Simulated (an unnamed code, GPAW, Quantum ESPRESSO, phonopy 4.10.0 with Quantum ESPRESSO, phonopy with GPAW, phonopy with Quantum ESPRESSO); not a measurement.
# KBiS3 (Pm-3m): modes at Γ in several programs

Is this structure of KBiS3 (Pm-3m) stable at the zone centre, and do the programs agree?

Calculated with Quantum ESPRESSO 7.5; DFT LDA, scalar-relativistic, plane waves, PseudoDojo norm-conserving pseudopotentials (first level).

The structure was built from a prototype and need not be the compound's stable phase.

**1. Set-up**

The structure is cubic, space group Pm-3m (No. 221). Conventional cell: a = 5.096 Å, b = 5.096 Å, c = 5.096 Å, α = 90.00°, β = 90.00°, γ = 90.00°. Nearest to K lie 12 S at 3.60 Å. Nearest to Bi lie 6 S at 2.55 Å. Nearest to S lie 2 Bi at 2.55 Å and 4 K at 3.60 Å. Farther neighbours and most contacts between anions are not listed.

As a file:

```cif
data_structure
_symmetry_space_group_name_H-M 'P 1'
_symmetry_Int_Tables_number 1
_cell_length_a 5.0960
_cell_length_b 5.0960
_cell_length_c 5.0960
_cell_angle_alpha 90.000
_cell_angle_beta 90.000
_cell_angle_gamma 90.000
_cell_volume 132.34
loop_
_atom_site_label
_atom_site_type_symbol
_atom_site_fract_x
_atom_site_fract_y
_atom_site_fract_z
_atom_site_occupancy
K1 K 0.00000 0.00000 0.00000 1
Bi2 Bi 0.50000 0.50000 0.50000 1
S3 S 0.50000 0.50000 0.00000 1
S4 S 0.50000 0.00000 0.50000 1
S5 S 0.00000 0.50000 0.50000 1
```

**2. A probe with smearing**

A cheap run with smearing and empty bands tells whether the crystal has a gap, which sets the smearing width and the k meshes later on.

This step: DFT LDA, scalar-relativistic, plane waves, PAW; PAW set soft_1 (unnamed code).

Input file input.yaml:

```yaml
crystal:
  lattice:
    - [5.096, 0.0, 0.0]
    - [0.0, 5.096, 0.0]
    - [0.0, 0.0, 5.096]
  atoms:
    - { symbol: K, position: [0.0, 0.0, 0.0] }
    - { symbol: Bi, position: [0.5, 0.5, 0.5] }
    - { symbol: S, position: [0.5, 0.5, 0.0] }
    - { symbol: S, position: [0.5, 0.0, 0.5] }
    - { symbol: S, position: [0.0, 0.5, 0.5] }
kpoints:
  mp_grid: { grid: [4, 4, 4] }
hamiltonian:
  xc: lda
  pseudopotentials: { kind: paw, paw: { folder: soft_1 }, xc_functional: pbe }
scf:
  occupations: { method: gaussian, width: 0.1 }
output:
  forces: true
  stress: true
  eigenvalues: true
```

On the command line:

```bash
$ dft run input.yaml --threads 4 --pin off --max-ram 9216MiB --backend cpu --events-out ev --progress --plain --runs-dir out
```

Numbers of over 12 decimals in the logs are rounded to 6 here.

Log:

```text
Engine: dft, aarch64-unknown-linux-gnu
Pseudopotentials: kind: paw
Pseudopotential: K, paw, valence charge 9, recommended cutoff 420 eV (normal), soft_1/K.paw
Pseudopotential: Bi, paw, valence charge 15, recommended cutoff 420 eV (normal), soft_1/Bi.paw
Pseudopotential: S, paw, valence charge 6, recommended cutoff 420 eV (normal), soft_1/S.paw
Functional definition: SPW92
  exchange = slater_x
  correlation = pw_c
Crystal: 5 atoms, lattice volume = 132.339 Å³
Basis set: ecut = 420 eV, 2553 PW (Γ)
Bands: 26, of which v1, the nominal top of the filled ones, is band 21 counted from 1 (20 counted from 0)
Symmetry: 48 space group operations
Space group: Pm-3m (ITA 221), of the structure as read, at distance tolerance 5.1e-5 Å
k-points: 10 of 64
Non-local potential: K, projectors of the file, l = 0: 3, l = 1: 2, l = 2: 2
Non-local potential: Bi, projectors of the file, l = 0: 2, l = 1: 2, l = 2: 2, l = 3: 1
[...]
--- Forces (eV/Å), atoms counted from 1 ---
  atom   1  K     -0.00000000     0.00000000    -0.00000000
  atom   2  Bi     0.00000000     0.00000000     0.00000000
  atom   3  S     -0.00000000    -0.00000000     0.00000000
  atom   4  S     -0.00000000     0.00000000     0.00000000
  atom   5  S      0.00000000     0.00000000     0.00000000
  max |Σ_I F_I| component: 5.92e-29 eV/Å
--- Stress (GPa, compression-positive) ---
        1.441157       0.000000      -0.000000
       -0.000000       1.441157       0.000000
        0.000000       0.000000       1.441157
  P = ⅓ Tr σ = 1.4412 GPa (14.412 kbar)
--- Band table (eV; the first three rows and the last of 10) ---
  k-point 0: bands = [... 17 lower, 4.3090, 4.3090, 4.3663, 4.3663, 4.3663, 9.0034, 10.4271, 10.4271, ... 1 higher]
  k-point 1: bands = [... 17 lower, 4.0685, 4.1075, 4.2249, 4.3160, 4.3160, 9.8074, 10.6706, 10.8487, ... 1 higher]
  k-point 2: bands = [... 17 lower, 3.8214, 3.9272, 4.2863, 4.2863, 5.2829, 7.9767, 10.9539, 11.4788, ... 1 higher]
  k-point 9: bands = [... 17 lower, 4.0226, 5.3946, 5.3946, 5.3946, 6.7177, 6.7177, 6.7177, 7.7432, ... 1 higher]
[key lines of the parts left out:]
SCF converged after 8 iterations
Free energy (F): -16193.565040 eV
Fermi energy:    4.867448 eV
```

Elapsed: 1.2 s, on 4 threads of Arm Neoverse V2, shared host; peak memory 0.37 GiB; 2.7 s of CPU time.

Numbers from this step:

| Item | Value |
| --- | --- |
| pressure | 1.441 GPa |
| volume per atom | 26.47 Å³ |
| gap on the k-mesh | 0 eV |

No gap opens on this mesh, so smearing is kept; the start stands at 1.4 GPa.

**3. The level's own cell, Quantum ESPRESSO LDA**

A level has its own equilibrium cell, which is sought here; levels that aren't relaxed below take the first one's cell. Plane waves with PseudoDojo NC potentials: the basis doesn't move with the atoms and converges with the cutoff.

This step: DFT LDA, scalar-relativistic, plane waves, PseudoDojo norm-conserving pseudopotentials (Quantum ESPRESSO 7.5).

Input file relax.py:

```python
import os
import numpy as np
from ase.io import read, write
from ase.calculators.espresso import Espresso, EspressoProfile
from ase.constraints import FixSymmetry
from ase.optimize import BFGS
from ase.filters import FrechetCellFilter

def calculator(label):
    return Espresso(profile=EspressoProfile(command='mpirun -n 4 pw.x -nk 4', pseudo_dir=os.path.abspath('pseudo')), directory=label,
                    pseudopotentials={'K': 'K.upf', 'Bi': 'Bi.upf', 'S': 'S.upf'}, kpts=(8, 8, 8),
                    input_data=dict(ecutwfc=75.0, ecutrho=300.0, occupations='smearing', smearing='fd', degauss=0.00735, conv_thr=1e-10,
                                    mixing_beta=0.7, electron_maxstep=200, tprnfor=True, tstress=True))

atoms = read('POSCAR')
atoms.set_constraint(FixSymmetry(atoms, symprec=1e-3))
atoms.calc = calculator('relax')
opt = BFGS(FrechetCellFilter(atoms), trajectory='relax.traj')
if not opt.run(fmax=0.002, steps=80):
    raise RuntimeError('relaxation not converged')
print('cell', atoms.cell.cellpar().round(4), 'volume per atom', round(atoms.get_volume() / len(atoms), 4))
```

Input file POSCAR:

```
K  Bi S 
 1.0000000000000000
     5.0960000000000001    0.0000000000000000    0.0000000000000000
     0.0000000000000000    5.0960000000000001    0.0000000000000000
     0.0000000000000000    0.0000000000000000    5.0960000000000001
 K   Bi  S  
   1   1   3
Direct
  0.0000000000000000  0.0000000000000000  0.0000000000000000
  0.5000000000000000  0.5000000000000000  0.5000000000000000
  0.5000000000000000  0.5000000000000000  0.0000000000000000
  0.5000000000000000  0.0000000000000000  0.5000000000000000
  0.0000000000000000  0.5000000000000000  0.5000000000000000
```

On the command line:

```bash
$ python relax.py
```

Log:

```text
[clock times left out]
Step          Energy          fmax
BFGS:    0    -3946.863807        0.421901
BFGS:    1    -3946.871159        0.390918
BFGS:    2    -3946.917846        0.025911
BFGS:    3    -3946.918073        0.001818
cell [ 5.1859  5.1859  5.1859 90.     90.     90.    ] volume per atom 27.894
```

The steps of the relaxation:

```
step  energy less that of the first step (eV)  volume (Å³)
   1                                   0.0000       132.34
   2                                  -0.0074       132.82
   3                                  -0.0540       139.02
   4                                  -0.0543       139.47
```

```
conventional cell, symmetrised  before  after  change
                         a (Å)   5.096  5.186  +1.8 %
                         b (Å)   5.096  5.186  +1.8 %
                         c (Å)   5.096  5.186  +1.8 %
              volume (Å³/atom)   26.47  27.89  +5.4 %
```

The relaxed structure:

```
CELL_PARAMETERS angstrom
5.18593 0.00000 0.00000
0.00000 5.18593 0.00000
0.00000 0.00000 5.18593
ATOMIC_POSITIONS crystal
K 0.00000 0.00000 0.00000
Bi 0.50000 0.50000 0.50000
S 0.50000 0.50000 0.00000
S 0.50000 0.00000 0.50000
S 0.00000 0.50000 0.50000
```

Worked out from the results:

```yaml
volume_per_atom: 27.89 Å³
```

The cutoff is raised for this step, since the stress converges more slowly than the forces and a low one would shrink the cell.

**4. Displaced cells, Quantum ESPRESSO LDA (own cell)**

At the zone centre all cells move alike, so single atoms of the unit cell are moved, by 0.02 Å along the few directions that symmetry leaves unlike.

Input file forces.py:

```python
import os
import numpy as np
from ase.io import read, write
from ase.calculators.espresso import Espresso, EspressoProfile
from glob import glob

def calculator(label):
    return Espresso(profile=EspressoProfile(command='mpirun -n 4 pw.x -nk 4', pseudo_dir=os.path.abspath('pseudo')), directory=label,
                    pseudopotentials={'K': 'K.upf', 'Bi': 'Bi.upf', 'S': 'S.upf'}, kpts=(8, 8, 8),
                    input_data=dict(ecutwfc=64.0, ecutrho=256.0, occupations='smearing', smearing='fd', degauss=0.00735, conv_thr=1e-10,
                                    mixing_beta=0.7, electron_maxstep=200, tprnfor=True, tstress=False))

forces = []
for name in sorted(glob('POSCAR-*')):
    atoms = read(name, format='vasp')
    atoms.calc = calculator(name.replace('POSCAR', 'disp'))
    forces.append(atoms.get_forces())
    print(name, 'energy', round(atoms.get_potential_energy(), 6), 'eV  largest force', round(float(abs(forces[-1]).max()), 5), 'eV/A', flush=True)
np.save('forces.npy', np.array(forces))
```

Input file POSCAR:

```
K  Bi S 
 1.0000000000000000
     5.1859349999999980    0.0000000000000000    0.0000000000000000
     0.0000000000000000    5.1859349999999980    0.0000000000000000
     0.0000000000000000    0.0000000000000000    5.1859349999999980
 K   Bi  S  
   1   1   3
Direct
  0.0000000000000000  0.0000000000000000  0.0000000000000000
  0.5000000000000000  0.5000000000000000  0.5000000000000000
  0.5000000000000000  0.5000000000000000  0.0000000000000000
  0.5000000000000000  0.0000000000000000  0.5000000000000000
  0.0000000000000000  0.5000000000000000  0.5000000000000000
```

Input file displace.py:

```python
import phonopy
from phonopy.interface.calculator import read_crystal_structure, write_supercells_with_displacements

cell, info = read_crystal_structure('POSCAR', interface_mode='vasp')
ph = phonopy.Phonopy(cell, supercell_matrix=[1, 1, 1], primitive_matrix='P')
ph.generate_displacements(distance=0.02)
write_supercells_with_displacements('vasp', ph.supercell, ph.supercells_with_displacements)
ph.save('phonopy_disp.yaml')
print(len(ph.supercells_with_displacements), 'displaced supercells of', len(ph.supercell), 'atoms')
```

On the command line:

```bash
$ python displace.py
$ python forces.py
```

Log:

```text
POSCAR-001 energy -3946.914947 eV  largest force 0.00429 eV/A
POSCAR-002 energy -3946.914223 eV  largest force 0.10883 eV/A
POSCAR-003 energy -3946.914415 eV  largest force 0.08971 eV/A
```

Hardware: 4 MPI ranks.

The largest force components lie between 0.0043 and 0.11 eV/Å; forces this small want a tight SCF.

**5. From forces to phonons, Quantum ESPRESSO LDA (own cell)**

Forces over shifts give the constants, symmetry fills in the rest, and the drift of the forces is removed so that the acoustic modes vanish at Γ.

Input file phonons.py:

```python
import numpy as np
import phonopy

ph = phonopy.load('phonopy_disp.yaml', produce_fc=False, is_nac=False)
f = np.load('forces.npy')
ph.forces = f - f.mean(axis=1, keepdims=True)
ph.produce_force_constants()
ph.symmetrize_force_constants()
ph.run_qpoints([[0, 0, 0]])
print('THz', np.round(ph.qpoints.frequencies[0], 3))
ph.set_irreps([0, 0, 0], degeneracy_tolerance=0.05)
ph.show_irreps()
```

On the command line:

```bash
$ python phonons.py
```

Log:

```text
THz [-2.531 -2.531 -2.531 -2.133 -2.133 -2.133 -0.    -0.     0.     1.266
  1.266  1.266  7.36   7.36   7.36 ]

-------------------------------
  Irreducible representations
-------------------------------
q-point: [0. 0. 0.]
Point group: m-3m
Point group at q-point: m-3m

Original rotation matrices:

     1         2         3         4         5         6
 --------  --------  --------  --------  --------  --------
  1  0  0  -1  0  0   0 -1  0   0  1  0  -1  0  0   1  0  0
  0  1  0   0 -1  0   1  0  0  -1  0  0   0 -1  0   0  1  0
  0  0  1   0  0 -1   0  0  1   0  0 -1   0  0  1   0  0 -1

     7         8         9        10        11        12
 --------  --------  --------  --------  --------  --------
  0  1  0   0 -1  0   1  0  0  -1  0  0   0 -1  0   0  1  0
 -1  0  0   1  0  0   0 -1  0   0  1  0  -1  0  0   1  0  0
  0  0  1   0  0 -1   0  0 -1   0  0  1   0  0 -1   0  0  1

    13        14        15        16        17        18
 --------  --------  --------  --------  --------  --------
 -1  0  0   1  0  0   0  1  0   0 -1  0   0  0  1   0  0 -1
  0  1  0   0 -1  0   1  0  0  -1  0  0   1  0  0  -1  0  0
  0  0 -1   0  0  1   0  0 -1   0  0  1   0  1  0   0 -1  0

    19        20        21        22        23        24
 --------  --------  --------  --------  --------  --------
  0  0  1   0  0 -1   0  0  1   0  0 -1   0  0  1   0  0 -1
  0 -1  0   0  1  0  -1  0  0   1  0  0   0  1  0   0 -1  0
  1  0  0  -1  0  0   0 -1  0   0  1  0  -1  0  0   1  0  0

    25        26        27        28        29        30
 --------  --------  --------  --------  --------  --------
  0  0 -1   0  0  1   0  0 -1   0  0  1   0  0 -1   0  0  1
  1  0  0  -1  0  0   0 -1  0   0  1  0  -1  0  0   1  0  0
  0 -1  0   0  1  0  -1  0  0   1  0  0   0  1  0   0 -1  0

    31        32        33        34        35        36
 --------  --------  --------  --------  --------  --------
  0  0 -1   0  0  1   0  1  0   0 -1  0   1  0  0  -1  0  0
[...]
37        38        39        40        41        42
 --------  --------  --------  --------  --------  --------
[...]
43        44        45        46        47        48
 --------  --------  --------  --------  --------  --------
[...]
Transformation matrix:

 1.000  0.000  0.000
 0.000  1.000  0.000
 0.000  0.000  1.000

Rotation matrices after transformation matrix:

     E         i        C4        S4       C4^2       sgh
 --------  --------  --------  --------  --------  --------
[...]
C4        S4       C4^2       sgh       C2        sgd
 --------  --------  --------  --------  --------  --------
[...]
C4^2       sgh       C2        sgd       C3        S6
 --------  --------  --------  --------  --------  --------
[...]
C2        sgd       C3        S6        C4        S4
 --------  --------  --------  --------  --------  --------
[...]
C3        S6        C2        sgd       C3        S6
 --------  --------  --------  --------  --------  --------
[...]
C4        S4        C3        S6        C4        S4
 --------  --------  --------  --------  --------  --------
[...]
0  1  0   0 -1  0   0  0  1   0  0 -1   0  0  1   0  0 -1
  1  0  0  -1  0  0   1  0  0  -1  0  0   0 -1  0   0  1  0

    C3        S6        C2        sgd       C3        S6
 --------  --------  --------  --------  --------  --------
  0 -1  0   0  1  0  -1  0  0   1  0  0   0 -1  0   0  1  0
  0  0  1   0  0 -1   0  0  1   0  0 -1   0  0 -1   0  0  1
 -1  0  0   1  0  0   0  1  0   0 -1  0   1  0  0  -1  0  0

    C2        sgd       C3        S6        C4        S4
 --------  --------  --------  --------  --------  --------
 -1  0  0   1  0  0   0  1  0   0 -1  0   1  0  0  -1  0  0
  0  0 -1   0  0  1   0  0 -1   0  0  1   0  0 -1   0  0  1
  0 -1  0   0  1  0  -1  0  0   1  0  0   0  1  0   0 -1  0

Character table:

  1 (  -2.531): T1u
    ( 3,   0.0) ( 3, 180.0) ( 1,   0.0) ( 1, 180.0) ( 1, 180.0) ( 1,   0.0)
    ( 1,   0.0) ( 1, 180.0) ( 1, 180.0) ( 1,   0.0) ( 1, 180.0) ( 1,   0.0)
    ( 1, 180.0) ( 1,   0.0) ( 1, 180.0) ( 1,   0.0) ( 0,   0.0) ( 0,   0.0)
    ( 1, 180.0) ( 1,   0.0) ( 0,   0.0) ( 0,   0.0) ( 1,   0.0) ( 1, 180.0)
    ( 0,   0.0) ( 0,   0.0) ( 1, 180.0) ( 1,   0.0) ( 0,   0.0) ( 0,   0.0)
    ( 1,   0.0) ( 1, 180.0) ( 0,   0.0) ( 0,   0.0) ( 1,   0.0) ( 1, 180.0)
    ( 0,   0.0) ( 0,   0.0) ( 1, 180.0) ( 1,   0.0) ( 0,   0.0) ( 0,   0.0)
    ( 1, 180.0) ( 1,   0.0) ( 0,   0.0) ( 0,   0.0) ( 1,   0.0) ( 1, 180.0)

  4 (  -2.133): T2u
    ( 3,   0.0) ( 3, 180.0) ( 1, 180.0) ( 1,   0.0) ( 1, 180.0) ( 1,   0.0)
    ( 1, 180.0) ( 1,   0.0) ( 1, 180.0) ( 1,   0.0) ( 1,   0.0) ( 1, 180.0)
    ( 1, 180.0) ( 1,   0.0) ( 1,   0.0) ( 1, 180.0) ( 0,   0.0) ( 0,   0.0)
    ( 1,   0.0) ( 1, 180.0) ( 0,   0.0) ( 0,   0.0) ( 1, 180.0) ( 1,   0.0)
    ( 0,   0.0) ( 0,   0.0) ( 1,   0.0) ( 1, 180.0) ( 0,   0.0) ( 0,   0.0)
    ( 1, 180.0) ( 1,   0.0) ( 0,   0.0) ( 0,   0.0) ( 1, 180.0) ( 1,   0.0)
    ( 0,   0.0) ( 0,   0.0) ( 1,   0.0) ( 1, 180.0) ( 0,   0.0) ( 0,   0.0)
    ( 1,   0.0) ( 1, 180.0) ( 0,   0.0) ( 0,   0.0) ( 1, 180.0) ( 1,   0.0)

  7 (  -0.000): T1u
[...]
10 (   1.266): T1u
[...]
13 (   7.360): T1u
    ( 3,   0.0) ( 3, 180.0) ( 1,   0.0) ( 1, 180.0) ( 1, 180.0) ( 1,   0.0)
    ( 1,   0.0) ( 1, 180.0) ( 1, 180.0) ( 1,   0.0) ( 1, 180.0) ( 1,   0.0)
    ( 1, 180.0) ( 1,   0.0) ( 1, 180.0) ( 1,   0.0) ( 0,   0.0) ( 0,   0.0)
    ( 1, 180.0) ( 1,   0.0) ( 0,   0.0) ( 0,   0.0) ( 1,   0.0) ( 1, 180.0)
    ( 0,   0.0) ( 0,   0.0) ( 1, 180.0) ( 1,   0.0) ( 0,   0.0) ( 0,   0.0)
    ( 1,   0.0) ( 1, 180.0) ( 0,   0.0) ( 0,   0.0) ( 1,   0.0) ( 1, 180.0)
    ( 0,   0.0) ( 0,   0.0) ( 1, 180.0) ( 1,   0.0) ( 0,   0.0) ( 0,   0.0)
    ( 1, 180.0) ( 1,   0.0) ( 0,   0.0) ( 0,   0.0) ( 1,   0.0) ( 1, 180.0)
```

Numbers from this step:

```
highest optical zone-centre mode (no LO-TO term) : 245.5 cm⁻¹
lowest optical zone-centre mode                  : -84.41 cm⁻¹
```

No LO-TO term; unit eigenvectors of the mass-weighted matrix. Modes at Γ, with each element's share of the kinetic energy (negative means imaginary):

```
mode  frequency (cm⁻¹)  symmetry  K %  Bi %  S %
   1             -84.4       T1u    2    17   81
   2             -84.4       T1u    2    17   81
   3             -84.4       T1u    2    17   81
   4             -71.2       T2u    0     0  100
   5             -71.2       T2u    0     0  100
   6             -71.2       T2u    0     0  100
   7               0.0       T1u   11    61   28
   8               0.0       T1u   11    61   28
   9               0.0       T1u   11    61   28
  10              42.2       T1u   87    12    1
  11              42.2       T1u   87    12    1
  12              42.2       T1u   87    12    1
  13             245.5       T1u    0    10   90
  14             245.5       T1u    0    10   90
  15             245.5       T1u    0    10   90
```

Displacements in mode 3 (-84.4 cm⁻¹), the largest set to 1:
```
K1   0.00  0.17 -0.20
Bi2  0.00  0.23 -0.26
S3   0.00 -0.89 -0.09
S4   0.00  0.08  1.00
S5   0.00 -0.89  1.00
```

Displacements in mode 5 (-71.2 cm⁻¹), the largest set to 1:
```
K1   0.00  0.00  0.00
Bi2  0.00  0.00  0.00
S3  -0.11 -0.75  0.00
S4   0.11  0.00  1.00
S5   0.00  0.75 -1.00
```

The lowest optical mode at Γ is imaginary, 84i cm⁻¹.

**6. Relaxing the cell, GPAW LDA**

A level has its own equilibrium cell, which is sought here; levels that aren't relaxed below take the first one's cell. Plane waves don't move with the atoms and converge with the cutoff; the PAW setups add fixed atomic parts.

This step: DFT LDA, scalar-relativistic, plane waves, GPAW PAW setups (GPAW 26.7.0).

Input file relax.py:

```python
import os
import numpy as np
from ase.io import read, write
from gpaw import GPAW, PW, FermiDirac
from ase.constraints import FixSymmetry
from ase.optimize import BFGS
from ase.filters import FrechetCellFilter

def calculator(label):
    return GPAW(mode=PW(650), xc='LDA', kpts={'size': (8, 8, 8), 'gamma': True}, occupations=FermiDirac(0.1),
                convergence={'forces': 1e-4, 'density': 1e-7}, maxiter=200, txt=label + '.txt')

atoms = read('POSCAR')
atoms.set_constraint(FixSymmetry(atoms, symprec=1e-3))
atoms.calc = calculator('relax')
opt = BFGS(FrechetCellFilter(atoms), trajectory='relax.traj')
if not opt.run(fmax=0.002, steps=80):
    raise RuntimeError('relaxation not converged')
print('cell', atoms.cell.cellpar().round(4), 'volume per atom', round(atoms.get_volume() / len(atoms), 4))
```

POSCAR is that of step 4.

On the command line:

```bash
$ mpirun -n 4 gpaw python relax.py
```

Log:

```text
[clock times left out]
Step          Energy          fmax
BFGS:    0      -21.747844        0.074042
BFGS:    1      -21.748048        0.069426
BFGS:    2      -21.749252        0.001038
cell [ 5.1684  5.1684  5.1684 90.     90.     90.    ] volume per atom 27.6115
cell [ 5.1684  5.1684  5.1684 90.     90.     90.    ] volume per atom 27.6115
cell [ 5.1684  5.1684  5.1684 90.     90.     90.    ] volume per atom 27.6115
cell [ 5.1684  5.1684  5.1684 90.     90.     90.    ] volume per atom 27.6115
```

The steps of the relaxation:

```
step  energy less that of the first step (eV)  volume (Å³)
   1                                   0.0000       139.47
   2                                  -0.0002       139.38
   3                                  -0.0014       138.06
```

```
conventional cell, symmetrised  before  after  change
                         a (Å)   5.186  5.168  -0.3 %
                         b (Å)   5.186  5.168  -0.3 %
                         c (Å)   5.186  5.168  -0.3 %
              volume (Å³/atom)   27.89  27.61  -1.0 %
```

Final coordinates:

```
CELL_PARAMETERS angstrom
5.16837 0.00000 0.00000
0.00000 5.16837 0.00000
0.00000 0.00000 5.16837
ATOMIC_POSITIONS crystal
K 0.00000 0.00000 0.00000
Bi 0.50000 0.50000 0.50000
S 0.50000 0.50000 0.00000
S 0.50000 0.00000 0.50000
S 0.00000 0.50000 0.50000
```

Numbers from this step:

```yaml
volume_per_atom: 27.61 Å³
```

Its volume is 1.0 % below that of the first level. The cutoff is raised for this step, since the stress converges more slowly than the forces and a low one would shrink the cell.

(Part 1 of 2 ends here.)

[Host names and launcher messages were left out of these logs when they were recorded.]

[Logs are printed without paths, hosts, clocks, repeated set-up lines and the standing remarks that a program may print on its own settings, such as how far it seeks lower states.]

[Hosts, paths, dates, database ids (printed as entryN), source tags and the programs' standing remarks are cut or masked in the printed files.]
